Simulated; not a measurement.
Entries from a set of simulations; values are calculated unless marked as measured.

### HfO2 (model cell, started as fluorite): phonons and vibrational spectra

The structure is cubic, space group Fm-3m (No. 225). Conventional cell: a = 5.098 Å, b = 5.098 Å, c = 5.098 Å, α = 90.00°, β = 90.00°, γ = 90.00°. Nearest to Hf lie 8 O at 2.21 Å. O has 4 Hf at 2.21 Å nearest. Farther neighbours and most contacts between anions are not listed.

```
Hf O
1.0
     0.00000    2.54905    2.54905
     2.54905    0.00000    2.54905
     2.54905    2.54905    0.00000
Hf O
1 2
Cartesian
  0.0000 0.0000 0.0000
  1.2745 1.2745 1.2745
  3.8236 3.8236 3.8236
```

```yaml
method: DFT PBE, scalar-relativistic, plane waves, PAW; PAW set soft_1
program: unnamed code
settings_of_one_run: cutoff 420 eV, 8×8×8 k-mesh, 4×4×4 q-mesh, fixed occupations, PAW set soft 1
cost: 2 runs, 2.5 min in all on 4 threads of Arm Neoverse V1, shared host (the runs of this entry)
notes: The program’s warnings: phonon interpolation lacks quadrupole term and vibrations at or below zero. The program warns that the interpolation holds no quadrupole term, so branches close to Γ can be off in this crystal. Spin-orbit coupling is left out, which can matter for the heavy elements here. The starting cell was built on a prototype and not taken from a measurement, so the phase need not exist. With the macroscopic field of the longitudinal modes the top of the zone-centre spectrum lies at 603 cm⁻¹, against 564 cm⁻¹ without it. These are harmonic frequencies at zero temperature: anharmonic shifts, linewidths and thermal expansion are left out.
space_group_within_0p01_a: Fm-3m
volume_per_atom: 11.0 Å³
gap_on_the_k_mesh: 3.75 eV
highest_optical_mode_at_the_zone_centre_no_lo_to_term: 564 cm⁻¹
top_of_the_zone_centre_spectrum_with_the_field: 603 cm⁻¹
lowest_optical_zone_centre_mode: 216 cm⁻¹
mean_high_frequency_dielectric_constant: 5.30
mean_static_dielectric_constant: 41.3
largest_born_charge_third_of_the_trace: 5.54 e
lowest_mode_on_the_q_mesh_acoustic_modes_at_gamma_apart: -230 cm⁻¹
highest_frequency_on_the_path_or_at_a_solved_wavevector: 676 cm⁻¹
imaginary_modes_on_the_4x4x4_q_mesh: yes
```

Modes are clearly imaginary (beyond 10i cm⁻¹) at 2 of the 8 irreducible wavevectors, most at q = (0, -0.5, -0.5) (230.1i cm⁻¹), so this structure is not a minimum of the energy. Without the field, the optical modes at Γ span 216 to 564 cm⁻¹.

[Logs are printed without paths, hosts, clocks, repeated set-up lines and the standing remarks that a program may print on its own settings, such as how far it seeks lower states.]

[Hosts, paths, dates, database ids (printed as entryN), source tags and the programs' standing remarks are cut or masked in the printed files.]
